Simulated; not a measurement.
# 1T-BiTeBr bilayer (AB) in a perpendicular field

What dipole does a perpendicular field induce in the 1T-BiTeBr bilayer (AB), and does the gap follow? A positive field points along +c.

Calculated with an electronic-structure code; plane-wave DFT, PBE-D3(BJ), built-in PAW, in the first sound run; inputs show where later runs differ.

## (1) Set-up

The cell holds 6 atoms: 2 Br, 2 Bi and 2 Te. Its edges and angles: a = 4.296 Å, b = 4.296 Å, c = 49.972 Å, α = 90.0°, β = 90.0°, γ = 120.0°. Regions: layer 1: 1T-BiTeBr, 3 atoms (1 Br, 1 Bi and 1 Te); layer 2: 1T-BiTeBr, 3 atoms (1 Br, 1 Bi and 1 Te). Vacuum lies along c.

## (2) Relaxation

The starting cell is a guess, so the in-plane lattice and the atoms are relaxed first, with the slab cut off from its images along the normal.

input.yaml

```yaml
crystal:
  lattice:
    - [4.2965, 0.0, 0.0]
    - [-2.14825, 3.7208781474, 0.0]
    - [0.0, 0.0, 49.9716461998]
  atoms:
    - { symbol: Br, position: [0.6666666667, 0.3333333333, 0.4052297961] }
    - { symbol: Bi, position: [0.0, 0.0, 0.4345289257] }
    - { symbol: Te, position: [0.3333333333, 0.6666666667, 0.4674815596] }
    - { symbol: Br, position: [0.0, 0.0, 0.5325184404] }
    - { symbol: Bi, position: [0.3333333333, 0.6666666667, 0.5618175701] }
    - { symbol: Te, position: [0.6666666667, 0.3333333333, 0.5947702039] }
  periodic: [true, true, false]
kpoints:
  mp_grid: { grid: [12, 12, 1] }
hamiltonian:
  xc: pbe
  dispersion: d3bj
scf:
  occupations: { method: fermi_dirac, width: 0.05 }
  convergence: { dr2_threshold: 1.0e-09 }
relax:
  f_tol: 0.004
  max_steps: 90
  cell: {}
output:
  write_potential: true
  write_density: true
  volumetric_format: npy
```

Command:

```
dft run input.yaml --threads 4 --pin off --max-ram 12288MiB --backend cpu --events-out ev --progress --plain --runs-dir out
```

Numbers of over 12 decimals in the logs are rounded to 6 here.

Log:

```text
Warning: relax.cell: scf.convergence.dr2_threshold = 1e-9 eV is looser than the 1.58250798764e-10 eV advised for a relaxation that steers and ends on the stress (1e-10 eV for each atom of the cell: 6, times the square of relax.cell.stress_2d_tol = 0.05 N/m over 19.5 Å (the atoms' height at the walk's start and 5 Å past either face), 2.568e-2 GPa, over a crystal's default 0.05). What an SCF threshold leaves in a stress goes as its square root, and in the free energy as the threshold itself, and one threshold admits the most on a small cell: [figures from the program's tests cut] Set scf.convergence.dr2_threshold to 1.58250798764e-10 eV or tighter. [rest of the remark cut]
Engine: dft, aarch64-unknown-linux-gnu
Pseudopotentials: kind: paw
Pseudopotential: Br, paw, valence charge 7, recommended cutoff 420 eV (normal), Br.paw
Pseudopotential: Bi, paw, valence charge 15, recommended cutoff 420 eV (normal), Bi.paw
Pseudopotential: Te, paw, valence charge 16, recommended cutoff 420 eV (normal), Te.paw
Functional definition: PBE
  parameter kappa = 0.804
  parameter beta = 0.066725
  exchange = pbe_x(kappa = kappa, mu = beta*pi^2/3)
  correlation = pbe_c(beta = beta)
Crystal: 6 atoms, lattice volume = 798.884 Å³
Basis set: ecut = 420 eV, 15557 PW (Γ), exchange–correlation on 60×60×720 points (8 copies of the dense FFT grid, shifted against one another)
Bands: 46, of which v1, the nominal top of the filled ones, is band 38 counted from 1 (37 counted from 0)
Symmetry: 6 space group operations
Space group: P3m1 (ITA 156), of the structure as read, at distance tolerance 9.3e-5 Å
k-points: 19 of 144 (time reversal used)
Non-local potential: Br, projectors of the file, l = 0: 2, l = 1: 2, l = 2: 2
Non-local potential: Bi, projectors of the file, l = 0: 2, l = 1: 2, l = 2: 2, l = 3: 2
Non-local potential: Te, projectors of the file, l = 0: 2, l = 1: 2, l = 2: 2, l = 3: 2
PAW form: soft (Blöchl's): semilocal exchange-correlation on the pseudo side does not see the compensation charge
PAW one-centre angular grid: Br, 110 points (default); XC on 64 Gauss nodes
PAW one-centre angular grid: Bi, 590 points (default); XC on 64 Gauss nodes
PAW one-centre angular grid: Te, 590 points (default); XC on 64 Gauss nodes
Initial density: superposition of atomic densities (neutral atoms: chi_scale 0, normalization atom), corrected by the library's trained network
Initial wavefunctions: pseudopotential atomic-orbital guess
Functional: x = pbe(κ = 0.804, μ = 0.219515), c = pbe(β = 0.066725)
SCF iter   1: F=—  HF=-44323.439604 eV  |F-HF|=—  |Δ(HF+E_count)|=         —  Δρ=8.34e-4  dr2=6.35e-2  ethr=1.77e-3  ⟨swp⟩=21.2  Hψ=6448  notcnv=0  defer=2
preconditioner: auto → Resta (q_TF=auto, 1.843 Å⁻¹)  ε∞=1.7  [insulator: Δε(μ)=1.095 eV  Ē_g=9.301 eV  σ=0.050 eV  W_gap=1.00  n_scr=94 (ndim 8)  ℏωp=7.9 eV  f_vac=0.736  D(μ)=0.00/eV (n_scr^D=0)  ε∞_Penn≈1.7  vacuum switching on, ρ_ref=6.3e-3 e/Å³]
SCF iter   2: F=—  HF=-44323.454776 eV  |F-HF|=—  |Δ(HF+E_count)|=   1.52e-2  Δρ=1.52e-3  dr2=2.19e-1  ethr=8.36e-5  ⟨swp⟩=5.0  Hψ=2418  notcnv=0  defer=36
SCF iter   3: F=—  HF=-44323.435189 eV  |F-HF|=—  |Δ(HF+E_count)|=   1.96e-2  Δρ=3.41e-4  dr2=9.06e-3  ethr=8.36e-5  ⟨swp⟩=3.3  Hψ=1272  notcnv=0  defer=36
SCF iter   4: F=—  HF=-44323.435015 eV  |F-HF|=—  |Δ(HF+E_count)|=   1.74e-4  Δρ=1.40e-4  dr2=3.59e-4  ethr=1.19e-5  ⟨swp⟩=2.1  Hψ=1242  notcnv=0  defer=36
SCF iter   5: F=—  HF=-44323.435221 eV  |F-HF|=—  |Δ(HF+E_count)|=   2.06e-4  Δρ=1.01e-4  dr2=8.80e-4  ethr=4.72e-7  ⟨swp⟩=3.1  Hψ=1572  notcnv=0  defer=36
SCF iter   6: F=—  HF=-44323.435164 eV  |F-HF|=—  |Δ(HF+E_count)|=   5.66e-5  Δρ=4.09e-5  dr2=1.02e-4  ethr=4.72e-7  ⟨swp⟩=2.0  Hψ=993  notcnv=0  defer=36
SCF iter   7: F=—  HF=-44323.435159 eV  |F-HF|=—  |Δ(HF+E_count)|=   4.84e-6  Δρ=1.48e-5  dr2=8.31e-6  ethr=1.35e-7  ⟨swp⟩=1.7  Hψ=886  notcnv=0  defer=36
SCF iter   8: F=—  HF=-44323.435171 eV  |F-HF|=—  |Δ(HF+E_count)|=   1.19e-5  Δρ=5.51e-6  dr2=2.46e-7  ethr=1.09e-8  ⟨swp⟩=3.1  Hψ=1337  notcnv=0  defer=36
SCF iter   9: F=—  HF=-44323.434878 eV  |F-HF|=—  |Δ(HF+E_count)|=   2.94e-4  Δρ=1.69e-6  dr2=6.52e-8  ethr=3.23e-10  ⟨swp⟩=3.1  Hψ=1783  notcnv=0  defer=36
SCF iter  10: F=—  HF=-44323.434878 eV  |F-HF|=—  |Δ(HF+E_count)|=   7.07e-9  Δρ=5.98e-7  dr2=5.14e-9  ethr=8.58e-11  ⟨swp⟩=3.2  Hψ=1652  notcnv=0  defer=36
SCF iter  11: F=—  HF=-44323.434878 eV  |F-HF|=—  |Δ(HF+E_count)|=   1.30e-9  Δρ=2.27e-7  dr2=1.92e-9  ethr=1.32e-12  ⟨swp⟩=12.9  Hψ=7122  notcnv=0
SCF iter  12: F=—  HF=-44323.434878 eV  |F-HF|=—  |Δ(HF+E_count)|=   1.58e-9  Δρ=1.56e-7  dr2=2.17e-9  ethr=1.32e-12  ⟨swp⟩=10.4  Hψ=5629  notcnv=0
SCF iter  13: F=-44323.434878 eV  HF=-44323.434878 eV  |F-HF|=4.37e-11  |Δ(HF+E_count)|=  1.38e-10  Δρ=7.34e-8  dr2=1.85e-10  ethr=1.32e-12  ⟨swp⟩=8.4  Hψ=5335  notcnv=0
SCF 1 converged in 13 iterations: F = -44323.434878 eV  dr2 = 1.85e-10
  greatest PAW one-centre occupation: 0.998 electrons in one spin orbital (limit 2), on the Te atom at site 2 (counted from 0), in its partial waves of l = 2
relax step   1: F+E_penalty+E_count = -44323.43487764 eV  Δ(F+E_penalty+E_count) = +0.000e0 eV  max|allowed force component| = 1.614e0 eV/Å  Δτ_max = 0.0000 Å  P = +6.464 N/m  Ω = 798.884 Å³  fix = [c, alpha, beta]  reactions: c +0.000 N/m  (13 SCF iters, accepted)
Crystal: 6 atoms, lattice volume = 810.170 Å³
Basis set: ecut = 420 eV, 15869 PW (Γ), exchange–correlation on 60×60×720 points (8 copies of the dense FFT grid, shifted against one another)
Initial density: handed on by an earlier stage of this run
Initial wavefunctions: those handed on with the density
iter 1 solved again at ethr=5.42e-4 eV; its pass at ethr=3.10e-3 eV (dr2=4.12e-1 eV) is discarded
SCF iter   1: F=—  HF=-44324.087878 eV  |F-HF|=—  |Δ(HF+E_count)|=         —  Δρ=2.45e-3  dr2=4.18e-1  ethr=5.42e-4  ⟨swp⟩=2.1  Hψ=5831  notcnv=0
preconditioner: auto → Resta (q_TF=auto, 1.839 Å⁻¹)  ε∞=1.8  [insulator: Δε(μ)=1.295 eV  Ē_g=8.935 eV  σ=0.050 eV  W_gap=1.00  n_scr=106 (ndim 8)  ℏωp=7.8 eV  f_vac=0.730  D(μ)=0.00/eV (n_scr^D=0)  ε∞_Penn≈1.8  vacuum switching on, ρ_ref=5.8e-3 e/Å³]
SCF iter   2: F=—  HF=-44324.206895 eV  |F-HF|=—  |Δ(HF+E_count)|=   1.19e-1  Δρ=4.13e-3  dr2=2.09e0  ethr=5.42e-4  ⟨swp⟩=5.4  Hψ=2499  notcnv=0  defer=29  recentre
SCF iter   3: F=—  HF=-44324.045408 eV  |F-HF|=—  |Δ(HF+E_count)|=   1.61e-1  Δρ=1.43e-3  dr2=7.58e-2  ethr=5.42e-4  ⟨swp⟩=4.2  Hψ=1576  notcnv=0  defer=34
SCF iter   4: F=—  HF=-44324.036167 eV  |F-HF|=—  |Δ(HF+E_count)|=   9.24e-3  Δρ=4.82e-4  dr2=3.28e-3  ethr=9.98e-5  ⟨swp⟩=2.7  Hψ=1438  notcnv=0  defer=37
[...]
SCF 3 converged in 12 iterations: F = -44324.080407 eV  dr2 = 3.43e-10
relax step   3: F+E_penalty+E_count = -44324.08040710 eV  Δ(F+E_penalty+E_count) = -4.454e-2 eV  max|allowed force component| = 9.199e-2 eV/Å  Δτ_max = 0.1651 Å  P = -0.286 N/m  Ω = 800.684 Å³  energy of the carried Pulay correction = -6.931e-5 eV  fix = [c, alpha, beta]  reactions: c +0.000 N/m  (12 SCF iters, accepted)
[...]
relax step   4: F+E_penalty+E_count = -44324.08578709 eV  Δ(F+E_penalty+E_count) = -5.380e-3 eV  max|allowed force component| = 2.013e-2 eV/Å  Δτ_max = 0.0784 Å  P = -0.187 N/m  Ω = 793.029 Å³  energy of the carried Pulay correction = +2.265e-4 eV  fix = [c, alpha, beta]  reactions: c +0.000 N/m  (11 SCF iters, accepted)
[...]
relax step   5: F+E_penalty+E_count = -44324.08573893 eV  Δ(F+E_penalty+E_count) = +4.817e-5 eV  max|allowed force component| = 5.880e-2 eV/Å  Δτ_max = 0.0152 Å  P = +0.112 N/m  Ω = 790.499 Å³  energy of the carried Pulay correction = +3.249e-4 eV  fix = [c, alpha, beta]  (9 SCF iters, rejected (line search))
[...]
relax step   6: F+E_penalty+E_count = -44324.08620449 eV  Δ(F+E_penalty+E_count) = -4.174e-4 eV  max|allowed force component| = 1.237e-2 eV/Å  Δτ_max = 0.0064 Å  P = +0.005 N/m  Ω = 790.307 Å³  energy of the carried Pulay correction = +3.324e-4 eV  fix = [c, alpha, beta]  reactions: c +0.000 N/m  (9 SCF iters, accepted)
[...]
relax step   7: F+E_penalty+E_count = -44324.08622821 eV  Δ(F+E_penalty+E_count) = -2.372e-5 eV  max|allowed force component| = 5.010e-4 eV/Å  Δτ_max = 0.0036 Å  P = +0.001 N/m  Ω = 790.198 Å³  energy of the carried Pulay correction = +3.366e-4 eV  fix = [c, alpha, beta]  reactions: c +0.000 N/m  (8 SCF iters, accepted)
Initial wavefunctions: pseudopotential atomic-orbital guess (no wavefunctions were taken with the density)
iter 1 solved again at ethr=2.02e-6 eV; its pass at ethr=3.10e-3 eV (dr2=1.53e-3 eV) is discarded
SCF iter   1: F=—  HF=-44324.086206 eV  |F-HF|=—  |Δ(HF+E_count)|=         —  Δρ=5.59e-6  dr2=6.41e-8  ethr=2.02e-6  ⟨swp⟩=5.4  Hψ=9151  notcnv=0
eigensolver tolerance schedule: the retry pair's looser diagonalisation over-reported the residual by 23887.26 of it (diagonalisation noise at an unbounded share of the residual, at the tolerance the schedule requests for it); recorded, not acted on — ethr = c·dr2/N_el stays at c = 1.0e-1
preconditioner: auto → Resta (q_TF=auto, 1.847 Å⁻¹)  ε∞=1.8  [insulator: Δε(μ)=1.044 eV  Ē_g=8.746 eV  σ=0.050 eV  W_gap=1.00  n_scr=94 (ndim 8)  ℏωp=7.9 eV  f_vac=0.721  D(μ)=0.00/eV (n_scr^D=0)  ε∞_Penn≈1.8  vacuum switching on, ρ_ref=5.5e-3 e/Å³]
SCF iter   2: F=—  HF=-44324.085913 eV  |F-HF|=—  |Δ(HF+E_count)|=   2.93e-4  Δρ=3.13e-6  dr2=6.54e-8  ethr=8.44e-11  ⟨swp⟩=6.2  Hψ=3599  notcnv=0
SCF iter   3: F=—  HF=-44324.085913 eV  |F-HF|=—  |Δ(HF+E_count)|=   8.87e-9  Δρ=1.96e-6  dr2=1.30e-7  ethr=8.44e-11  ⟨swp⟩=3.1  Hψ=1762  notcnv=0
SCF iter   4: F=—  HF=-44324.085913 eV  |F-HF|=—  |Δ(HF+E_count)|=   1.26e-9  Δρ=1.01e-6  dr2=7.78e-8  ethr=8.44e-11  ⟨swp⟩=2.3  Hψ=1103  notcnv=0
SCF iter   5: F=—  HF=-44324.085913 eV  |F-HF|=—  |Δ(HF+E_count)|=   4.29e-9  Δρ=4.81e-7  dr2=1.23e-8  ethr=8.44e-11  ⟨swp⟩=1.9  Hψ=1090  notcnv=0
SCF iter   6: F=—  HF=-44324.085913 eV  |F-HF|=—  |Δ(HF+E_count)|=  9.53e-10  Δρ=2.01e-7  dr2=1.97e-9  ethr=1.62e-11  ⟨swp⟩=2.1  Hψ=1127  notcnv=0
SCF iter   7: F=-44324.085913 eV  HF=-44324.085913 eV  |F-HF|=2.62e-10  |Δ(HF+E_count)|=  5.82e-11  Δρ=9.40e-8  dr2=7.03e-11  ethr=1.32e-12  ⟨swp⟩=17.1  Hψ=7221  notcnv=0
SCF 8 converged in 7 iterations: F = -44324.085913 eV  dr2 = 7.03e-11
relax step   8: F+E_penalty+E_count = -44324.08591310 eV  Δ(F+E_penalty+E_count) = +3.151e-4 eV  max|allowed force component| = 4.759e-4 eV/Å  Δτ_max = 0.0000 Å  P = -0.000 N/m  Ω = 790.198 Å³  fix = [c, alpha, beta]  reactions: c -0.000 N/m  stress off target by 3.25e-4 N/m on what of the cell is left free  SCF on the basis re-selected at this cell (its energy is not comparable with the rows above)  (7 SCF iters)
basis re-selected at this cell: Δ(F+E_penalty+E_count) = +3.151e-4 eV, ΔP = -0.001 N/m vs the last step (what re-selecting the basis moved, of the pressure what is left beyond the Pulay correction that the steps carried, after the strain that the cell walked since its last selection, with what the two solves' SCF thresholds leave and, on support functions, any second-order correction that the steps lacked; it is no m [...]
WARN: The output density's exchange-correlation potential varies sharply where the density is thin. Do not read a vacuum level from v_tot or v_xc, or from such a field of the output density. On a cell that repeats whose density bears no net charge and no dipole along the vacuum's axis use v_es (v_loc + v_h of the components); under efield.dipole_correction with no amplitude use v_es + v_field, which holds any externa [...]
SCF converged after 7 iterations
Free energy (F): -44324.085913 eV
Harris-Foulkes:  -44324.085913 eV  (|F-HF|=2.62e-10)
Internal energy: -44324.085911 eV  (E = F + TS)
E sigma→0 (E₀):  -44324.085912 eV
Entropy (-TS):   -0.000002 eV (-0.000 meV/atom)
Fermi energy:    -5.135868 eV
--- Per-component energies (eV) ---
  E_band       = -1799.449899
  E_kinetic    = 1228.083676
  E_local      = -281895.949446  (includes V_loc(G=0)·N_el)
  E_nonlocal   = 643.548145
  E_hartree    = 140141.280616
  E_xc         = -1079.927709
  E_vxc        = -703.015932  (∫ρ·V_xc dr)
  E_paw        = -35143.332603  (= ΣΔE_a)
  E_vpaw       = -1354.675337  (= ΣTr[D̂ρ^β])
  E_aug_tail   = -0.001220  (compensation charges beyond the density's cutoff)
  E_ewald      = 131783.986412
  E_disp       = -1.773783  (pairwise vdW)
  E_smearing   = -0.000002  (= −TS)
  E_closure    = 0.000000  (closes the sum)
  Σ components = -44324.085913   (vs F -44324.085913, Δ=0.00e0)
--- Forces (eV/Å), atoms counted from 1 ---
  atom   1  Br     0.00000000    -0.00000000    -0.00009999
  atom   2  Bi    -0.00000000     0.00000000     0.00024432
  atom   3  Te     0.00000000     0.00000000    -0.00047619
  atom   4  Br     0.00000000    -0.00000000     0.00029795
  atom   5  Bi    -0.00000000     0.00000000     0.00011293
  atom   6  Te     0.00000000     0.00000000    -0.00008070
  max |Σ_I F_I| component: 1.68e-6 eV/Å
--- 2D stress c σ (N/m, compression-positive) ---
       -0.000325       0.000000       0.000000
       -0.000000      -0.000325      -0.000000
        0.000000      -0.000000      -0.000000
  P = ½ c Tr σ = -0.0003 N/m
--- Band table (eV; the first three rows and the last of 19) ---
  k-point 0: bands = [... 34 lower, -6.6434, -5.9402, -5.9314, -5.9314, -4.6803, -3.9723, -3.8363, -3.8363, ... 4 higher]
  k-point 1: bands = [... 34 lower, -6.7073, -6.2275, -5.9907, -5.7627, -4.3773, -3.8586, -3.7244, -3.6291, ... 4 higher]
  k-point 2: bands = [... 34 lower, -6.7526, -6.4504, -6.1270, -5.7755, -4.2393, -3.4777, -3.4692, -3.3530, ... 4 higher]
  k-point 18: bands = [... 34 lower, -7.1433, -7.0523, -6.5877, -6.1743, -3.5400, -2.9833, -2.5106, -2.4557, ... 4 higher]
  the weakly bound empty levels are not read free of the cell's end (no_gap_told)
--- Relaxed structure (7 steps of the walk, 6 accepted, 1 SCFs on fresh bases) ---
  F+E_penalty+E_count = -44324.08591310 eV   max|allowed force component| = 4.759e-4 eV/Å   (the final SCF, on the basis selected at the relaxed cell)
  cell:  # Å, volume = 790.1985 Å³
    - [4.273079, 0.0, 0]
    - [-2.136540, 3.700595, 0]
    - [0, 0, 49.9716461998]
  atoms:
    - { symbol: Br, position: [0.666667, 0.333333, 0.396327] }
    - { symbol: Bi, position: [0, 0, 0.433052] }
    - { symbol: Te, position: [0.333333, 0.666667, 0.468452] }
    - { symbol: Br, position: [0, 0, 0.529961] }
    - { symbol: Bi, position: [0.333333, 0.666667, 0.566578] }
    - { symbol: Te, position: [0.666667, 0.333333, 0.601977] }
```

It took 3 min on 4 threads of Arm Neoverse V1, shared host; peak memory 1.6 GiB.

Relaxation path:

| step | energy less that of the first step (eV) | largest force component (eV/Å) | volume (Å³) |
| --- | --- | --- | --- |
| 1 | 0.0000 | 1.6136 | 798.88 |
| 2 | -0.6010 | 0.3569 | 810.17 |
| 3 | -0.6455 | 0.0920 | 800.68 |
| 4 | -0.6509 | 0.0201 | 793.03 |
| 5 | -0.6509 | 0.0588 | 790.50 |
| 6 | -0.6513 | 0.0124 | 790.31 |
| 7 | -0.6514 | 0.0005 | 790.20 |
| 8* | -0.6510 | 0.0005 | 790.20 |

Relaxation steps marked * repeat the geometry before them on a plane-wave basis chosen anew for their cell, so energy and pressure can jump there. Relaxation step 5 was tried and not accepted.

The run keeps the 6 symmetry operations that it works with, so distortions that break them were not tested.

| cell as run | before | after | change |
| --- | --- | --- | --- |
| a (Å) | 4.296 | 4.273 | -0.5 % |
| b (Å) | 4.296 | 4.273 | -0.5 % |

The atoms that moved most (Å, along periodic axes as changes of fractional coordinates times the final cell, across vacuum about the mean position):

| atom | dx | dy | dz | length |
| --- | --- | --- | --- | --- |
| Br1 | 0.000 | 0.000 | -0.445 | 0.445 |
| Te6 | 0.000 | 0.000 | 0.360 | 0.360 |
| Bi5 | 0.000 | 0.000 | 0.238 | 0.238 |
| Br4 | 0.000 | 0.000 | -0.128 | 0.128 |
| Bi2 | 0.000 | 0.000 | -0.074 | 0.074 |
| Te3 | 0.000 | 0.000 | 0.048 | 0.048 |

Final coordinates:

```xyz
6
Lattice="4.2731 0.0000 0.0000 -2.1365 3.7006 0.0000 0.0000 0.0000 49.9716" Properties=species:S:1:pos:R:3
Br    2.1365    1.2335   19.8051
Bi    0.0000    0.0000   21.6403
Te    0.0000    2.4671   23.4093
Br    0.0000    0.0000   26.4830
Bi    0.0000    2.4671   28.3128
Te    2.1365    1.2335   30.0818
```

The lattice constant a goes from 4.296 to 4.273 Å.

(Continued in part 2 of 4.)

[Logs are printed without paths, hosts, clocks, repeated set-up lines and the standing remarks that a program may print on its own settings, such as how far it seeks lower states.]

[Hosts, paths, dates, database ids (printed as entryN), source tags and the programs' standing remarks are cut or masked in the printed files.]

[Maps of the electrostatic potential energy from the program leave out the sawtooth potential of an applied field or a dipole correction, so their vacuum need not be flat; planar profiles and work functions include it.]
